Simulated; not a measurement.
# Angle-resolved view of the (001) face of hcp Ti (6-atom slab), part 2 of 2

Aim: the bands that angle-resolved photoemission would see on the (001) face of hcp Ti (6-atom slab), and the vacuum level.

DFT, PBEsol, plane-wave PAW, scalar-relativistic; PAW set soft_1.

So far, work function, upper face (eV): step 2 (relaxing the atoms) 4.45.

## (3) Layer-resolved bands, DOS and potential (continued)

A(k,E), top over k along the path and E. Zero: Fermi level.

Ten even steps from '_' (0.00 eV⁻¹) to '@' (6.51 eV⁻¹), each cell a mean:
```
__..::--::..::::::==**@@@@@@##++--::--------::--::::----..__
**++--::::::....::----::::::----::......::::::::::----==++**
------::......::----::::::::::::--::::::..__________..::::--
....::------------::..______....::--::....__________..::::..
::::::----==--::__________________..::--::::::::::::::::::::
++------::::..________________________....::::::::::::::==++
--====::........____________________........______..::====--
____..::....__....______________..........::::--------::____
______....________..__________....__..__..::------::________
________....________..........________......________________
__________..__________________________....__________________
____________..________......________________________________
______________..____________________..______________________
____________________________..______________________________
__________________..____________..__________________________
____________________..______..______________________________
____________________________________________________________
____________________________________________________________
____________________________________________________________
____________________________________________________________
____________________________________________________________
____________________________________________________________
```
Columns: k along the path (Å⁻¹) from 0 to 3.36; rows upwards: E (eV) from -7.7 to 0.772.

A(k,E), middle over k along the path and E. Zero: Fermi level.

Ten even steps from '0' (0.00 eV⁻¹) to '9' (5.93 eV⁻¹), each cell a mean:
```
001122333368886433344321222110
333444322454344532211111133333
333211123211111233210000001333
112333332200000122332211122211
222223221000000001222344433222
963322200000000000111111112369
255321110000000001122110013442
002211001000000011011233333200
000111000110001100101133331000
000010000001110000011211000000
000001000000000000001000000000
000001000001110000010000000000
000000100000000000100000000000
000000010010001001000000000000
000000001000000011000000000000
000000001100000010000000000000
000000000110001100000000000000
000000000001110000000000000000
000000000000000000000000000000
000000000000000000000000000000
000000000000000000000000000000
000000000000000000000000000000
```
Columns: k along the path (Å⁻¹) from 0 to 3.36; rows upwards: E (eV) from -7.7 to 0.772.

Peaks of A(k,E) at the labelled points: for each region the eleven nearest the zero at most, each over 6 % of that point's highest, and the highest may be left out; weight and spread sum the levels within three half widths or 0.3 eV, so near peaks share levels. Peaks of the spectral function, the first 40 of 72 rows:

```csv
point,weight on,E (eV),A (1/eV),weight near the peak,rms spread of levels (eV)
K,total,-1.66,8.368,5,0.137
K,total,-1.4,16.25,8,0.128
K,total,-1.26,18.68,7,0.075
K,total,-0.78,8.87,2,0
K,total,-0.1,10.14,6,0.109
K,total,0.12,17.79,8,0.158
K,total,0.32,10.33,6,0.101
K,top,-1.66,3.344,1.724,0.138
K,top,-1.4,4.659,2.295,0.144
K,top,-1.28,4.708,1.82,0.075
K,top,-0.78,3.595,0.839,0
K,top,-0.1,3.129,2.108,0.104
K,top,0.12,6.787,2.958,0.153
K,top,0.32,4.262,2.386,0.102
K,middle,-1.7,1.764,0.706,0.138
K,middle,-1.26,9.378,3.357,0.074
K,middle,-0.78,1.679,0.322,0
K,middle,-0.12,3.901,1.783,0.113
K,middle,0.1,4.228,2.082,0.155
K,middle,0.32,1.805,1.228,0.095
Γ,total,-5.98,4.057,1,0
Γ,total,-5.46,4.132,1,0
Γ,total,-4.64,4.091,1,0
Γ,total,-3.76,4.098,1,0
Γ,total,-3.08,4.293,1,0
Γ,total,-2.76,4.262,1,0
Γ,total,-0.18,8.455,2,0.003
Γ,total,0.58,24.76,11,0.126
Γ,total,0.64,24.23,10,0.095
Γ,top,-5.98,0.944,0.227,0
Γ,top,-5.46,1.734,0.425,0
Γ,top,-4.64,1.363,0.332,0
Γ,top,-3.76,1.382,0.336,0
Γ,top,-3.08,1.799,0.431,0
Γ,top,-2.76,1.101,0.247,0
Γ,top,-0.18,3.643,0.878,0.003
Γ,top,0.58,9.102,3.704,0.1
Γ,top,0.64,9.094,3.591,0.087
Γ,middle,-5.98,2.166,0.545,0
Γ,middle,-5.46,0.661,0.149,0
```

The DOS has structure finer than the step of the table below, so its rows give means over 0.5 eV, whole bins alone (the curve runs from -7.83 to 0.575 eV). Peaks (eV: height): total -1.82: 8.12, -0.72: 10.7; Ti 3d -1.82: 6.87, -0.72: 9.43; Ti 4s -4.42: 1.05, -2.62: 1.82, -0.93: 0.766; Ti 4p* -0.72: 0.559, 0.28: 0.808.

* holds the states left over by the projection beside any projected weight of its own. Table of DOS by E, zero at the Fermi level; means over each step; values in states/eV/cell:

```
E (eV)   total    Ti 3d   Ti 4s   Ti 4p*
  -7.0       0        0       0        0
  -6.5  3.6e-4        0  3.6e-4   1.8e-6
  -6.0   0.129   1.9e-4   0.127   9.7e-4
  -5.5   0.398  0.00295   0.389  0.00575
  -5.0   0.596   0.0122   0.571   0.0127
  -4.5   0.869   0.0436   0.802   0.0232
  -4.0    1.10    0.108   0.957   0.0333
  -3.5    1.57    0.292    1.23   0.0486
  -3.0    2.48    0.922    1.49   0.0695
  -2.5    5.07     3.22    1.74    0.118
  -2.0    7.44     5.96    1.28    0.199
  -1.5    6.64     5.90   0.492    0.248
  -1.0    9.41     8.31   0.613    0.484
  -0.5    8.28     7.24   0.608    0.428
   0.0    9.29     8.10   0.588    0.602
```

This run's widths, added to any smearing of the DOS itself: Gaussian 0.1 eV, Lorentzian 0.2 eV plus 0.08 an eV of depth. Table of intensity by binding energy, zero at the Fermi level; values in % of the maximum within 13 eV:

| binding energy (eV) | 21.2 eV | 40.8 eV | 1486.7 eV | 2150 eV | 5414.7 eV |
| --- | --- | --- | --- | --- | --- |
| -1.25 | 2.05 | 2.09 | 2.33 | 2.53 | 2.15 |
| -1.00 | 2.71 | 2.76 | 3.02 | 3.24 | 2.68 |
| -0.75 | 3.81 | 3.90 | 4.16 | 4.41 | 3.52 |
| -0.50 | 5.99 | 6.17 | 6.39 | 6.68 | 5.10 |
| -0.25 | 12.6 | 13.1 | 13.0 | 13.3 | 9.58 |
| 0.00 | 47.5 | 50.1 | 47.8 | 48.3 | 32.7 |
| 0.25 | 76.3 | 80.3 | 77.2 | 78.3 | 53.8 |
| 0.50 | 85.0 | 86.2 | 85.2 | 85.5 | 56.6 |
| 0.75 | 99.1 | 98.9 | 99.0 | 99.0 | 64.3 |
| 1.00 | 94.5 | 95.9 | 94.1 | 94.1 | 61.3 |
| 1.25 | 81.7 | 82.4 | 81.0 | 80.8 | 52.2 |
| 1.50 | 70.9 | 69.9 | 73.7 | 75.7 | 54.7 |
| 1.75 | 70.7 | 69.3 | 79.1 | 85.0 | 70.7 |
| 2.00 | 64.9 | 64.2 | 80.3 | 91.1 | 87.1 |
| 2.25 | 52.2 | 51.6 | 74.3 | 89.7 | 97.8 |
| 2.50 | 38.3 | 37.4 | 64.4 | 82.6 | 99.9 |
| 2.75 | 25.7 | 25.1 | 53.3 | 72.4 | 95.5 |
| 3.00 | 16.0 | 15.7 | 42.4 | 60.7 | 85.7 |
| 3.25 | 10.3 | 10.2 | 35.0 | 52.1 | 77.0 |
| 3.50 | 7.15 | 7.04 | 30.0 | 45.8 | 69.7 |
| 3.75 | 5.09 | 5.02 | 25.6 | 39.8 | 61.8 |
| 4.00 | 3.75 | 3.70 | 22.5 | 35.4 | 55.8 |
| 4.25 | 2.83 | 2.80 | 19.6 | 31.3 | 49.7 |
| 4.50 | 2.21 | 2.19 | 17.4 | 28.0 | 44.8 |
| 4.75 | 1.73 | 1.72 | 14.7 | 23.7 | 38.1 |
| 5.00 | 1.39 | 1.38 | 12.6 | 20.4 | 33.0 |
| 5.25 | 1.14 | 1.13 | 10.7 | 17.2 | 27.9 |
| 5.50 | 0.942 | 0.933 | 8.50 | 13.7 | 22.2 |
| 5.75 | 0.787 | 0.779 | 6.35 | 10.2 | 16.4 |
| 6.00 | 0.665 | 0.659 | 4.42 | 7.03 | 11.2 |
| 6.25 | 0.571 | 0.566 | 2.92 | 4.56 | 7.11 |
| 6.50 | 0.499 | 0.495 | 2.05 | 3.12 | 4.75 |
| 6.75 | 0.443 | 0.440 | 1.56 | 2.33 | 3.47 |
| 7.00 | 0.398 | 0.395 | 1.25 | 1.84 | 2.70 |
| 7.25 | 0.360 | 0.358 | 1.04 | 1.52 | 2.19 |
| 7.50 | 0.328 | 0.326 | 0.893 | 1.28 | 1.83 |
| 7.75 | - | - | - | - | - |

Maxima picked by a test of local sharpness, so broad peaks and shoulders can be missing; peaks within 0.45 eV of a curve's cut are left out. Valence peaks, by row:

| photon energy (eV) | binding energy (eV) | height (% of the maximum within 13 eV) | main shell | its share (%) |
| --- | --- | --- | --- | --- |
| 21.2 | 1.75 | 70.94 | Ti 3d | 99.54 |
| 21.2 | 0.8 | 100 | Ti 3d | 99.69 |
| 40.8 | 1.75 | 69.53 | Ti 3d | 99.55 |
| 40.8 | 0.8 | 100 | Ti 3d | 99.72 |
| 1487 | 1.9 | 81.34 | Ti 3d | 70.12 |
| 1487 | 0.8 | 100 | Ti 3d | 82.85 |
| 2150 | 2.05 | 91.41 | Ti 3d | 49.47 |
| 2150 | 0.8 | 100 | Ti 3d | 72.12 |
| 5415 | 2.45 | 100 | Ti 4s | 90.54 |
| 5415 | 0.85 | 65.22 | Ti 4s | 63.16 |

From the Fermi level. Planar mean, electrostatic potential against z:

```
z (Å)  planar mean, electrostatic potential (eV)
  0.0                                       4.44
  0.5                                       4.44
  1.0                                       4.44
  1.5                                       4.44
  2.0                                       4.44
  2.5                                       4.44
  3.0                                       4.44
  3.5                                       4.43
  4.0                                       4.40
  4.5                                       4.33
  5.0                                       4.08
  5.5                                       3.36
  6.0                                       1.40
  6.5                                      -4.66
  7.0                                      -12.9
  7.5                                      -12.7
  8.0                                      -4.85
  8.5                                      -2.86
  9.0                                      -11.1
  9.5                                      -13.4
 10.0                                      -6.88
 10.5                                     -0.622
 11.0                                      -5.69
 11.5                                      -13.1
 12.0                                      -11.9
 12.5                                      -3.28
 13.0                                     -0.739
 13.5                                      -8.71
 14.0                                      -13.8
 14.5                                      -9.56
 15.0                                      -1.20
 15.5                                      -3.10
 16.0                                      -11.8
 16.5                                      -13.1
 17.0                                      -6.06
 17.5                                      -2.23
 18.0                                      -10.1
 18.5                                      -13.8
 19.0                                      -8.74
 19.5                                     -0.253
 20.0                                       2.77
 20.5                                       3.87
 21.0                                       4.26
 21.5                                       4.38
 22.0                                       4.42
 22.5                                       4.44
 23.0                                       4.44
 23.5                                       4.44
 24.0                                       4.44
 24.5                                       4.44
 25.0                                       4.44
 25.5                                       4.44
```

Shapes are the site's partial DOS without matrix elements, which overweights lines from ligand s bands. Table of intensity, Ti L-alpha by emission energy less the core level's binding energy, zero at the Fermi level; read off at these points:

```csv
emission energy less the core level's binding energy (eV),"intensity, Ti L-alpha (% of the unpolarised maximum)"
-7.50,0.347
-7.00,0.419
-6.50,0.518
-6.00,0.664
-5.50,0.902
-5.00,1.32
-4.50,2.13
-4.00,3.71
-3.50,7.22
-3.00,16.5
-2.50,39.0
-2.00,65.6
-1.50,73.2
-1.00,95.1
-0.82,99.8
-0.50,86.3
0.00,47.0
0.50,6.70
1.00,2.97
```

Sums over each group's atoms; left-over states aren't shared out by site. Site centres, by row:

```
       group  element  shell  occupied states  centre of occupied part (eV)  centre up to the window's top (eV)
     layer 1       Ti     4s           0.9354                        -2.444                               -2.24
     layer 1       Ti     3d             2.93                        -1.116                             -0.6775
     layer 2       Ti     4s           0.8499                        -3.132                              -2.982
     layer 2       Ti     3d            2.976                        -1.406                              -1.042
     layer 3       Ti     4s           0.8677                        -3.084                              -2.925
     layer 3       Ti     3d            2.973                        -1.309                             -0.8574
      middle       Ti     4s           0.8677                        -3.084                              -2.925
      middle       Ti     3d            2.973                        -1.309                             -0.8574
other layers       Ti     4s            1.785                        -2.771                              -2.587
other layers       Ti     3d            5.906                        -1.262                             -0.8493
```

Recipe: projected DOS times atomic cross section and asymmetry factor (unpolarised light, 45° from the beam), occupied states only, Fermi edge at 20 K, a Lorentzian width of 0.2 eV growing by 0.08 eV per eV of binding energy, and a resolution of 0.1 eV. Each atom is damped by exp[−depth/(λ cos θ)], θ = 0° from the normal, λ from the universal curve. Curves are cut 10 eV under the photon energy, above any shell that the free atom's threshold puts out of reach, or at the lower edge of the window: 7.8 eV at 21.2 eV, 7.8 eV at 40.8 eV, 7.8 eV at 1486.7 eV, 7.8 eV at 2150 eV and 7.8 eV at 5414.7 eV. A star in tables and legends marks shells that hold the states left over by the projection (3.1 % of the filled ones), a stand-in for orbitals that the files don't project on. Matrix elements of the solid and inelastic losses aren't modelled, nor non-dipole terms, which matter above 3 keV.

How the area divides among the shells (%):

| shell | 21.2 eV | 40.8 eV | 1486.7 eV | 2150 eV | 5414.7 eV |
| --- | --- | --- | --- | --- | --- |
| Ti 4s | 0.7 | 0.8 | 37.2 | 53.0 | 85.6 |
| Ti 4p* | 0.1 | 0.0 | 1.7 | 1.9 | 1.6 |
| Ti 3d | 99.2 | 99.2 | 61.1 | 45.0 | 12.8 |

Cross sections used, in Mb an electron:

| shell | 21.2 eV | 40.8 eV | 1486.7 eV | 2150 eV | 5414.7 eV |
| --- | --- | --- | --- | --- | --- |
| Ti 4s | 0.081 | 0.061 | 2.3e-4 | 1.0e-4 | 1.3e-5 |
| Ti 4p* | 0.049 | 0.013 | 5.3e-5 | 1.9e-5 | 1.1e-6 |
| Ti 3d | 2.5 | 2.0 | 9.2e-5 | 2.2e-5 | 4.4e-7 |

Regions along c: top from 15.2 to 22.4 Å, middle from 10.5 to 15.2 Å.

States with weight above 0.08 nearest the zero at K of the zone, within the window kept, -6.0 to 0.9 eV (levels that the program groups as degenerate share a row):

| E (eV) | weight, total | weight, top | weight, middle |
| --- | --- | --- | --- |
| -1.40 | 2.00 | 0.58 | 0.84 |
| -1.29 | 1.00 | 0.29 | 0.42 |
| -1.25 | 2.00 | 0.58 | 0.83 |
| -1.25 | 1.00 | 0.07 | 0.86 |
| -0.79 | 2.00 | 0.84 | 0.32 |
| -0.11 | 2.00 | 0.57 | 0.85 |
| 0.11 | 2.00 | 0.56 | 0.89 |
| 0.12 | 1.00 | 0.49 | 0.02 |
| 0.12 | 1.00 | 0.49 | 0.02 |
| 0.33 | 2.00 | 0.85 | 0.30 |

States with weight above 0.08 nearest the zero at Γ of the zone, within the window kept, -6.0 to 0.9 eV (levels that the program groups as degenerate share a row):

```
E (eV)  weight, total  weight, top  weight, middle
 -2.75           1.00         0.25            0.51
 -0.18           1.00         0.43            0.14
 -0.17           1.00         0.45            0.10
  0.32           1.00         0.11            0.77
  0.48           1.00         0.30            0.40
  0.55           2.00         0.65            0.69
  0.56           2.00         0.83            0.35
  0.66           2.00         0.77            0.46
  0.66           2.00         0.78            0.43
  0.84           1.00         0.26            0.47
```

States with weight above 0.08 nearest the zero at M of the zone, within the window kept, -6.0 to 0.9 eV (levels that the program groups as degenerate share a row):

| E (eV) | weight, total | weight, top | weight, middle |
| --- | --- | --- | --- |
| -2.13 | 1.00 | 0.40 | 0.20 |
| -1.49 | 1.00 | 0.35 | 0.30 |
| -1.24 | 1.00 | 0.46 | 0.09 |
| -0.94 | 1.00 | 0.28 | 0.44 |
| -0.83 | 1.00 | 0.25 | 0.50 |
| -0.79 | 1.00 | 0.21 | 0.59 |
| 0.29 | 1.00 | 0.43 | 0.14 |
| 0.43 | 1.00 | 0.44 | 0.13 |
| 0.46 | 1.00 | 0.29 | 0.42 |
| 0.69 | 1.00 | 0.45 | 0.09 |

The largest force component on a free atom is 0.015 eV/Å, so the atoms are at rest for these settings too. At the Fermi level the DOS is 8.67 states/eV a cell, and on the broadened curves Ti 3d holds 87 % of the total there.

## (4) Results

- work function: 4.44 eV
- states held at the top: 0.12 eV at K (49 % on each face); 0.12 eV at K (49 % on each face); -1.65 eV at K (48 % on each face)
- Ti 3d centre of the filled part above −10 eV, from the plotted curve, layer 1: -1.17 eV
- Ti 3d centre of the filled part above −10 eV, from the plotted curve, layer 3: -1.34 eV
- Ti 3d centre of the filled part above −10 eV, from the plotted curve, middle: -1.34 eV

The Fermi level of the (001) face of hcp Ti (6-atom slab) lies 4.44 eV below the vacuum. 3 levels of weight over 0.3 between −3.0 and 0.9 eV at the labelled points keep to the outer layers (over 36 % in the top region, under 6 % in the middle), as surface states do (in so thin a slab a quantum-well level with a node in the middle can look the same); of these the nearest to the zero is at 0.12 eV (K), an empty state that only inverse or two-photon photoemission would see. In the main run, from 1486.7 eV towards hard X-rays the Ti 4s share grows by 48 points, as its cross section falls more slowly with photon energy than those of the shells it gains on. Small or evenly spaced maxima in the DOS and spectra can be ripples of the k-mesh or the slab's few quantum-well levels. The slab's own atoms span 11.2 Å, so bulk bands appear as a few quantum-well levels, and states of the two faces can mix.

Measured cost of the runs behind these results (PBEsol, Ti, 6 atoms, cutoff 420 eV), all on 4 threads of Intel Xeon Platinum 8488C (Sapphire Rapids), shared host:

| run | k-mesh | wall time |
| --- | --- | --- |
| relaxation of atoms | 12×12×1 | 8.7 s |
| SCF, states at listed k-points and DOS | 18×18×1 | 8.1 s |

[Logs are printed without paths, hosts, clocks, repeated set-up lines and the standing remarks that a program may print on its own settings, such as how far it seeks lower states.]

[Hosts, paths, dates, database ids (printed as entryN), source tags and the programs' standing remarks are cut or masked in the printed files.]

[Maps of the electrostatic potential energy from the program leave out the sawtooth potential of an applied field or a dipole correction, so their vacuum need not be flat; work functions include it.]
